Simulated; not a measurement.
# Mg on Ti(0001): change of the work function

Wanted: Δφ(θ) for Mg/Ti(0001), starting from the bridge site.

Program: an electronic-structure code. Level of theory: plane-wave DFT, PBE, built-in PAW, in the first sound run; inputs show where later runs differ. Results are calculated unless marked as measured.

This is a report of a sequence of runs, with most program output left out.

## (1) Starting point

The cell holds 4 atoms: 4 Ti. Its edges and angles: a = 2.950 Å, b = 2.950 Å, c = 25.027 Å, α = 90.0°, β = 90.0°, γ = 60.0°. Vacuum lies along c.

## (2) The clean slab

The bare slab comes first, as the zero from which every change is counted. The two lowest layers are held at bulk places and the upper ones relax. The dipole correction removes the false field that a one-sided slab makes across the periodic vacuum, so each face gets a flat vacuum level of its own.

File input.yaml:

```yaml
crystal:
  lattice:
    - [2.95, 0.0, 0.0]
    - [1.475, 2.5547749412, 0.0]
    - [0.0, 0.0, 25.0269]
  atoms:
    - { symbol: Ti, position: [0.6666666667, 0.6666666667, 0.3596130564] }
    - { symbol: Ti, position: [0.0, 0.0, 0.4532043521] }
    - { symbol: Ti, position: [0.6666666667, 0.6666666667, 0.5467956479] }
    - { symbol: Ti, position: [0.0, 0.0, 0.6403869436] }
kpoints:
  mp_grid: { grid: [12, 12, 1] }
hamiltonian:
  xc: pbe
scf:
  occupations: { method: fermi_dirac, width: 0.1 }
  convergence: { dr2_threshold: 1.0e-08 }
efield:
  axis: 3
  dipole_correction: true
  ramp_position: 0.97
  ramp_width: 0.06
relax:
  f_tol: 0.02
  max_steps: 60
  constraints: [{ sites: [0, 1] }]
output:
  write_potential: true
  write_density: true
  volumetric_format: npy
```

On the command line:

```
$ dft run input.yaml --threads 4 --pin off --max-ram 12288MiB --backend cpu --events-out ev --progress --plain --runs-dir out
```

Elapsed: 9.6 s, on 4 threads of Arm Neoverse V1, shared host; peak memory 0.51 GiB.

Step by step:

| step | energy less that of the first step (eV) | largest force component (eV/Å) |
| --- | --- | --- |
| 1 | 0.0000 | 0.6136 |
| 2 | -0.0393 | 0.4318 |
| 3 | -0.0561 | 0.0119 |

The run keeps the 6 symmetry operations that it works with, so distortions that break them were not tested.

The atoms that moved most (Å):

| atom | dx | dy | dz | length |
| --- | --- | --- | --- | --- |
| Ti4 | 0.000 | 0.000 | -0.106 | 0.106 |
| Ti3 | 0.000 | 0.000 | 0.068 | 0.068 |

Final coordinates:

```xyz
4
Lattice="2.9500 0.0000 0.0000 1.4750 2.5548 0.0000 0.0000 0.0000 25.0269" Properties=species:S:1:pos:R:3
Ti    2.9500    1.7032    9.0000
Ti    0.0000    0.0000   11.3423
Ti    2.9500    1.7032   13.7526
Ti    0.0000    0.0000   15.9213
```

Numbers from this step:

| Item | Value |
| --- | --- |
| energy at zero smearing | -9996.7499 eV |
| work function, upper face | 4.373 eV |
| work function, lower face | 4.423 eV |
| dipole along the normal | 0.002104 e·Å |
| step between the vacuum levels | -0.05051 eV |

Running mean over 2.342 Å of the planar mean; the ramp of the sawtooth is left out. The electron's electrostatic potential energy less the Fermi level by z:

z (Å), electron's electrostatic potential energy less the Fermi level (eV) and a bar from the least value:
```
      3.5       4.42 ##############################
      4.0       4.42 ##############################
      4.5       4.42 ##############################
      5.0       4.40 ##############################
      5.5       4.36 ##############################
      6.0       4.24 ##############################
      6.5       3.89 #############################
      7.0       2.89 ##########################
      7.5       0.39 ####################
      8.0      -3.13 ###########
      8.5      -5.88 ####
      9.0      -6.74 ##
      9.5      -6.71 ##
     10.0      -6.59 ###
     10.5      -6.56 ###
     11.0      -6.58 ###
     11.5      -6.56 ###
     12.0      -6.38 ###
     12.5      -6.24 ####
     13.0      -6.32 ###
     13.5      -6.57 ###
     14.0      -6.94 ##
     14.5      -7.53 
     15.0      -7.68 
     15.5      -7.32 #
     16.0      -6.81 ##
     16.5      -5.57 #####
     17.0      -2.61 #############
     17.5       0.85 #####################
     18.0       3.07 ###########################
     18.5       3.92 #############################
     19.0       4.22 #############################
     19.5       4.32 ##############################
     20.0       4.36 ##############################
     20.5       4.37 ##############################
     21.0       4.37 ##############################
     21.5       4.37 ##############################
```

The relaxation took 3 steps and lowered the energy by 0.056 eV; the largest force on the free atoms ends at 0.012 eV/Å.

The work function of the upper face is 4.37 eV.

## (3) Adsorbate added, k-mesh 4×4×1, coverage 0.111 ML

System of this step: Mg/Ti(0001). The cell holds 37 atoms: 36 Ti and 1 Mg. Cell: a = 8.850 Å, b = 8.850 Å, c = 27.716 Å, α = 90.0°, β = 90.0°, γ = 60.0°. Vacuum lies along c.

The clean slab as it ended is repeated in the plane and the adsorbate is set on one face; the cell's size fixes the coverage, and the k-mesh shrinks with it to keep the sampling density about even. Adsorbate and upper layers relax, since the dipole depends on the height.

File input.yaml:

```yaml
crystal:
  lattice:
    - [8.8500000001, 0.0, 0.0]
    - [4.425, 7.6643248235, 0.0]
    - [0.0, 0.0, 27.7164772852]
  atoms:
    - { symbol: Ti, position: [0.2222222222, 0.2222222222, 0.3247165903] }
    - { symbol: Ti, position: [0.0, 0.0, 0.4092258869] }
    - { symbol: Ti, position: [0.2222222222, 0.2222222222, 0.4961887353] }
    - { symbol: Ti, position: [0.0, 0.0, 0.5744337029] }
    - { symbol: Ti, position: [0.2222222222, 0.5555555556, 0.3247165903] }
    - { symbol: Ti, position: [0.0, 0.3333333333, 0.4092258869] }
    - { symbol: Ti, position: [0.2222222222, 0.5555555556, 0.4961887353] }
    - { symbol: Ti, position: [0.0, 0.3333333333, 0.5744337029] }
[... 25 atom lines left out ...]
    - { symbol: Ti, position: [0.6666666667, 0.6666666667, 0.4092258869] }
    - { symbol: Ti, position: [0.8888888889, 0.8888888889, 0.4961887353] }
    - { symbol: Ti, position: [0.6666666667, 0.6666666667, 0.5744337029] }
    - { symbol: Mg, position: [0.1666666667, 0.0, 0.6752834097] }
kpoints:
  mp_grid: { grid: [4, 4, 1] }
hamiltonian:
  xc: pbe
scf:
  occupations: { method: fermi_dirac, width: 0.1 }
  convergence: { dr2_threshold: 1.0e-08 }
efield:
  axis: 3
  dipole_correction: true
  ramp_position: 0.97
  ramp_width: 0.06
relax:
  f_tol: 0.02
  max_steps: 60
  constraints:
    - { sites: [0, 1, 4, 5, 8, 9, 12, 13, 16, 17, 20, 21, 24, 25, 28, 29, 32, 33] }
output:
  bader: true
  write_potential: true
  write_density: true
  volumetric_format: npy
```

Elapsed: 39 min, on 4 threads; peak memory 9 GiB.

Relaxation path:

| step | energy less that of the first step (eV) | largest force component (eV/Å) |
| --- | --- | --- |
| 1 | 0.0000 | 0.9128 |
| 2 | -0.1794 | 0.7591 |
| 3 | -0.2868 | 0.2202 |
| 4 | -0.3086 | 0.2018 |
| 5 | -0.3232 | 0.0494 |
| 6 | -0.3318 | 0.0334 |
| 7 | -0.3362 | 0.0244 |
| 8 | -0.3370 | 0.0527 |
| 9 | -0.3392 | 0.0079 |
| 10 | -0.3395 | 0.0063 |
| 11 | -0.3397 | 0.0050 |
| 12 | -0.3397 | 0.0158 |

The run keeps the 2 symmetry operations that it works with, so distortions that break them were not tested.

The atoms that moved most (Å):

| atom | dx | dy | dz | length |
| --- | --- | --- | --- | --- |
| Mg37 | 0.000 | -0.820 | -0.504 | 0.962 |
| Ti11 | 0.000 | -0.003 | -0.090 | 0.090 |
| Ti8 | 0.000 | -0.020 | 0.078 | 0.081 |
| Ti4 | 0.010 | -0.006 | -0.074 | 0.075 |
| Ti16 | -0.010 | -0.006 | -0.074 | 0.075 |
| Ti12 | 0.013 | 0.007 | 0.072 | 0.073 |
| Ti36 | -0.013 | 0.007 | 0.072 | 0.073 |
| Ti24 | 0.000 | 0.015 | -0.064 | 0.066 |

The relaxed structure:

```xyz
37
Lattice="8.8500 0.0000 0.0000 4.4250 7.6643 0.0000 0.0000 0.0000 27.7165" Properties=species:S:1:pos:R:3
Ti    2.9500    1.7032    9.0000
Ti    0.0000    0.0000   11.3423
Ti    2.9307    1.7317   13.7356
Ti    0.0097   -0.0060   15.8474
Ti    4.4250    4.2580    9.0000
Ti    1.4750    2.5548   11.3423
Ti    4.3962    4.2599   13.7374
Ti    1.4750    2.5348   15.9997
Ti    5.9000    6.8127    9.0000
Ti    2.9500    5.1095   11.3423
Ti    5.9000    6.8093   13.6622
Ti    2.9629    5.1163   15.9933
Ti    5.9000    1.7032    9.0000
Ti    2.9500    0.0000   11.3423
Ti    5.9000    1.6985   13.7954
Ti    2.9403   -0.0060   15.8474
Ti    7.3750    4.2580    9.0000
Ti    4.4250    2.5548   11.3423
Ti    7.4038    4.2599   13.7374
Ti    4.3997    2.5680   15.9462
Ti    8.8500    6.8127    9.0000
Ti    5.9000    5.1095   11.3423
Ti    8.8680    6.7836   13.7356
Ti    5.9000    5.1241   15.8569
Ti    8.8500    1.7032    9.0000
Ti    5.9000    0.0000   11.3423
Ti    8.8693    1.7317   13.7356
Ti    5.9000   -0.0299   15.9521
Ti   10.3250    4.2580    9.0000
Ti    7.3750    2.5548   11.3423
Ti   10.3250    4.2538   13.7848
Ti    7.4003    2.5680   15.9462
Ti   11.8000    6.8127    9.0000
Ti    8.8500    5.1095   11.3423
Ti   11.7820    6.7836   13.7356
Ti    8.8371    5.1163   15.9933
Mg    1.4750   -0.8197   18.2120
```

This step gave:

* energy at zero smearing: -91894.9428 eV
* work function, upper face: 3.654 eV
* work function, lower face: 4.414 eV
* dipole along the normal: 0.2850 e·Å
* step between the vacuum levels: -0.7602 eV

Running mean over 2.342 Å of the planar mean; the ramp of the sawtooth is left out. The electron's electrostatic potential energy less the Fermi level by z:

| z (Å) | electron's electrostatic potential energy less the Fermi level (eV) |
| --- | --- |
| 4 | 4.41 |
| 5 | 4.39 |
| 6 | 4.23 |
| 7 | 2.88 |
| 8 | -3.13 |
| 9 | -6.74 |
| 10 | -6.59 |
| 11 | -6.58 |
| 12 | -6.42 |
| 13 | -6.38 |
| 14 | -6.91 |
| 15 | -7.53 |
| 16 | -6.76 |
| 17 | -3.08 |
| 18 | 1.89 |
| 19 | 2.87 |
| 20 | 3.50 |
| 21 | 3.63 |
| 22 | 3.65 |
| 23 | 3.65 |
| 24 | 3.65 |

The relaxation took 12 steps and lowered the energy by 0.34 eV; the largest force on the free atoms ends at 0.016 eV/Å.

The covered face has 3.65 eV, -0.72 eV against the clean one; the bare back face has moved by -0.01 eV, a measure of how thin the slab is.

## (4) The covered slab, k-mesh 6×6×1, coverage 0.25 ML

System of this step: Mg/Ti(0001). The cell holds 17 atoms: 16 Ti and 1 Mg. Its edges and angles: a = 5.900 Å, b = 5.900 Å, c = 27.716 Å, α = 90.0°, β = 90.0°, γ = 60.0°. Vacuum lies along c.

Another coverage, to see how the dipoles act on each other as their distance changes.

File input.yaml:

```yaml
crystal:
  lattice:
    - [5.9, 0.0, 0.0]
    - [2.95, 5.1095498824, 0.0]
    - [0.0, 0.0, 27.7164772852]
  atoms:
    - { symbol: Ti, position: [0.3333333333, 0.3333333333, 0.3247165903] }
    - { symbol: Ti, position: [0.0, 0.0, 0.4092258869] }
    - { symbol: Ti, position: [0.3333333333, 0.3333333333, 0.4961887353] }
    - { symbol: Ti, position: [0.0, 0.0, 0.5744337029] }
    - { symbol: Ti, position: [0.3333333333, 0.8333333333, 0.3247165903] }
    - { symbol: Ti, position: [0.0, 0.5, 0.4092258869] }
    - { symbol: Ti, position: [0.3333333333, 0.8333333333, 0.4961887353] }
    - { symbol: Ti, position: [0.0, 0.5, 0.5744337029] }
    - { symbol: Ti, position: [0.8333333333, 0.3333333333, 0.3247165903] }
    - { symbol: Ti, position: [0.5, 0.0, 0.4092258869] }
    - { symbol: Ti, position: [0.8333333333, 0.3333333333, 0.4961887353] }
    - { symbol: Ti, position: [0.5, 0.0, 0.5744337029] }
    - { symbol: Ti, position: [0.8333333333, 0.8333333333, 0.3247165903] }
    - { symbol: Ti, position: [0.5, 0.5, 0.4092258869] }
    - { symbol: Ti, position: [0.8333333333, 0.8333333333, 0.4961887353] }
    - { symbol: Ti, position: [0.5, 0.5, 0.5744337029] }
    - { symbol: Mg, position: [0.25, 0.0, 0.6752834097] }
kpoints:
  mp_grid: { grid: [6, 6, 1] }
hamiltonian:
  xc: pbe
scf:
  occupations: { method: fermi_dirac, width: 0.1 }
  convergence: { dr2_threshold: 1.0e-08 }
efield:
  axis: 3
  dipole_correction: true
  ramp_position: 0.97
  ramp_width: 0.06
relax:
  f_tol: 0.02
  max_steps: 60
  constraints: [{ sites: [0, 1, 4, 5, 8, 9, 12, 13] }]
output:
  bader: true
  dos: { projected: true, e_range: [-8, 4] }
  write_potential: true
  write_density: true
  volumetric_format: npy
  elf: true
```

It took 6.7 min on 4 threads; peak memory 2.9 GiB.

The steps of the relaxation:

| step | energy less that of the first step (eV) | largest force component (eV/Å) |
| --- | --- | --- |
| 1 | 0.0000 | 0.8525 |
| 2 | -0.1807 | 0.7513 |
| 3 | -0.2908 | 0.1821 |
| 4 | -0.3234 | 0.0570 |
| 5 | -0.3327 | 0.0723 |
| 6 | -0.3407 | 0.0175 |
| 7 | -0.3426 | 0.0317 |
| 8 | -0.3429 | 0.0167 |

The run keeps the 2 symmetry operations that it works with, so distortions that break them were not tested.

The atoms that moved most (Å):

| atom | dx | dy | dz | length |
| --- | --- | --- | --- | --- |
| Mg17 | 0.000 | -0.843 | -0.461 | 0.961 |
| Ti8 | 0.000 | -0.002 | 0.174 | 0.174 |
| Ti7 | 0.000 | -0.001 | -0.083 | 0.083 |
| Ti15 | 0.000 | -0.042 | -0.006 | 0.042 |
| Ti3 | -0.034 | 0.018 | -0.004 | 0.039 |
| Ti11 | 0.034 | 0.018 | -0.004 | 0.039 |
| Ti4 | 0.014 | -0.010 | -0.031 | 0.036 |
| Ti12 | -0.014 | -0.010 | -0.031 | 0.036 |

Final coordinates:

```xyz
17
Lattice="5.9000 0.0000 0.0000 2.9500 5.1095 0.0000 0.0000 0.0000 27.7165" Properties=species:S:1:pos:R:3
Ti    2.9500    1.7032    9.0000
Ti    0.0000    0.0000   11.3423
Ti    2.9161    1.7216   13.7489
Ti    0.0140   -0.0104   15.8903
Ti    4.4250    4.2580    9.0000
Ti    1.4750    2.5548   11.3423
Ti    4.4250    4.2565   13.6698
Ti    1.4750    2.5532   16.0958
Ti    5.9000    1.7032    9.0000
Ti    2.9500    0.0000   11.3423
Ti    5.9339    1.7216   13.7489
Ti    2.9360   -0.0104   15.8903
Ti    7.3750    4.2580    9.0000
Ti    4.4250    2.5548   11.3423
Ti    7.3750    4.2158   13.7471
Ti    4.4250    2.5688   15.8921
Mg    1.4750   -0.8428   18.2552
```

Numbers from this step:

```
energy at zero smearing        : -41911.0887 eV
work function, upper face      : 3.042 eV
work function, lower face      : 4.411 eV
dipole along the normal        : 0.2280 e·Å
step between the vacuum levels : -1.368 eV
```

The density of states has structure finer than the step of the table below, so its rows give means over 0.2 eV, whole bins alone (the curve runs from -8 to 0.81 eV). Peaks (eV: height): -1.26: 45.7, -0.87: 59.5, -0.78: 59.3, -0.06: 63.8, 0.00: 53.0, 0.33: 51.5, 0.75: 67.4.

Density of states against energy, zero at the Fermi level; means over each step:

energy (eV), density of states (states/eV a cell) and a bar:
```
     -6.0        0.0 
     -5.8        0.1 
     -5.6        1.1 #
     -5.4        1.1 #
     -5.2        1.2 #
     -5.0        1.1 #
     -4.8        2.2 ##
     -4.6        2.6 ##
     -4.4        3.1 ##
     -4.2        2.5 ##
     -4.0        2.3 ##
     -3.8        1.9 #
     -3.6        5.8 ####
     -3.4        4.0 ###
     -3.2        3.6 ###
     -3.0        5.7 ####
     -2.8       11.7 #########
     -2.6        4.3 ###
     -2.4       15.8 ###########
     -2.2       16.5 ############
     -2.0       17.8 #############
     -1.8       22.5 ################
     -1.6       21.9 ################
     -1.4       15.2 ###########
     -1.2       24.9 ##################
     -1.0       23.4 #################
     -0.8       41.4 ##############################
     -0.6       15.9 ###########
     -0.4       21.5 ################
     -0.2       26.6 ###################
      0.0       36.1 ##########################
      0.2       31.1 #######################
      0.4       37.4 ###########################
      0.6       34.9 #########################
```

Projected DOS per atom over height of the atomic layer and energy from the Fermi level. Layers: Ti4 Ti4 Ti4 Ti4 Mg from below.

Ten even steps from '0' (0.00 states/eV) to '9' (2.75 states/eV), each cell a mean:
```
87681
95470
84360
56450
54560
33430
45543
23431
11211
11111
00000
00000
00000
00000
00000
00000
00000
00000
00000
00000
00000
00000
```
Columns: height of the atomic layer (Å) from 9 to 18.3; rows upwards: energy from the Fermi level (eV) from -7.96 to 0.745.

Valence density in the ca plane at fractional y = 0.825, with atoms of Ti and Mg within 0.2 Å of it. It is the smooth field of the valence electrons, not physical close to the nuclei.

Ten steps, logarithmic in the rise over the least value, from '0' (0 e/Å³) to '9' (23 e/Å³), each cell a mean:
```
42111111111355311111100000000000000000000000
75211111112677521111100000000000000000000000
75211111113687621111100000000000000000000000
64211111112576421111100000000000000000000000
32111111111243211111100000000000000000000000
11111221111111111122100000000000000000000000
11111222111111111222110000000000000000000000
11111121111111111122110000000000000000000000
42111111111454211111111123200000000000000000
75211111113677421111111378610000000000000000
75211111113787521111111489710000000000000000
64211111112676411111111267510000000000000000
32111111111343211111111112100000000000000000
11111221111111111122110000000000000000000000
11111222111111111222110000000000000000000000
11111121111111111122100000000000000000000000
```
Columns run along c (16.0 Å, from fractional 0.33 to 0.91 of the cell), rows up along a (5.9 Å). Atoms in or near the plane, at fractional coordinates: Ti at (0.49, 0.33), Ti at (0.50, 0.84), Mg at (0.66, 0.33).

ELF in the ca plane at fractional y = 0.825, with atoms of Ti and Mg within 0.2 Å of it. It is the smooth field of the valence electrons, not physical close to the nuclei.

Ten even steps from '0' (0.00) to '9' (0.80), each cell a mean:
```
62244323431466313432235544321100000000000000
66258766633745624776555432110000000000000000
46258988633723735887765432100000000000000000
65257655532666524654455443211000000000000000
42243222332244223221235554432110000000000000
23431121244222342122125677765431000000000000
35531231245323552133225777788753200000000000
12331121243111242122236521248986310000000000
62244323431465224322355123105997521000000000
66257767624746525765673244412898631000000000
46258888625614626887772343522898631000000000
65256656523766425654574144413898531000000000
42243222331343223222256211116997421000000000
23431121244212342122136643368875310000000000
34531231245323552133125777787643100000000000
12332121243112232122124666654321000000000000
```
Columns run along c (16.0 Å, from fractional 0.33 to 0.91 of the cell), rows up along a (5.9 Å). Atoms in or near the plane, at fractional coordinates: Ti at (0.49, 0.33), Ti at (0.50, 0.84), Mg at (0.66, 0.33).

Electrostatic potential energy in the ca plane at fractional y = 0.825, with atoms of Ti and Mg within 0.2 Å of it. With pseudopotentials it is smooth inside the atoms' cores, unlike the true potential.

Values in eV, 9 rows by 16 columns, each cell a mean:
```
-18   2   1  -1 -27 -11   1   3   6   6   6   6   6   6   6   6
-26   3   4  -4 -34 -17   3   4   6   6   6   6   6   6   6   6
-10   1  -1   0 -17  -6  -1   1   6   6   6   6   6   6   6   6
  2  -2 -10   2   1   2  -8  -4   4   3   5   5   6   6   6   6
 -8   1  -3   0 -14  -2  -3   0  -2  -8   2   5   6   6   6   6
-25   3   3  -6 -34 -14   3   3 -16 -30  -1   5   6   6   6   6
-20   2   2  -4 -30 -10   2   2 -12 -25   0   5   6   6   6   6
 -1  -1  -6   2  -4   1  -6  -2   1  -1   3   5   6   6   6   6
  0  -1  -8   2  -2   1  -7  -3   5   5   5   6   6   6   6   6
```
Columns run along c (16.0 Å, from fractional 0.33 to 0.91 of the cell; values clipped at the 3rd and 97th percentile), rows up along a (5.9 Å). Atoms in or near the plane, at fractional coordinates: Ti at (0.49, 0.33), Ti at (0.50, 0.84), Mg at (0.66, 0.33).

The relaxation took 8 steps and lowered the energy by 0.34 eV; the largest force on the free atoms ends at 0.017 eV/Å.

By hand: a sheet of dipoles makes a step −p/(ε₀A) in the electron's potential. With e/ε₀ = 180.95 V·Å, p = 0.2280 e·Å and A = 30.15 Å², that is −180.95 × (0.2280) / 30.15 = -1.368 eV, and the two vacuum levels of the run differ by -1.368 eV.

The covered face has 3.04 eV, -1.33 eV against the clean one; the bare back face has moved by -0.01 eV, a measure of how thin the slab is.

(Part 1 of 2 ends here.)

[Logs are printed without paths, hosts, clocks, repeated set-up lines and the standing remarks that a program may print on its own settings, such as how far it seeks lower states.]

[Hosts, paths, dates, database ids (printed as entryN), source tags and the programs' standing remarks are cut or masked in the printed files.]

[Maps of the electrostatic potential energy from the program leave out the sawtooth potential of an applied field or a dipole correction, so their vacuum need not be flat; planar profiles and work functions include it.]

[The density of states shown here was stored with 400 of the rows of the run's finer table, so its peaks can read low, often by over a quarter, or be missed, and its means over a window can be off by a tenth or more.]
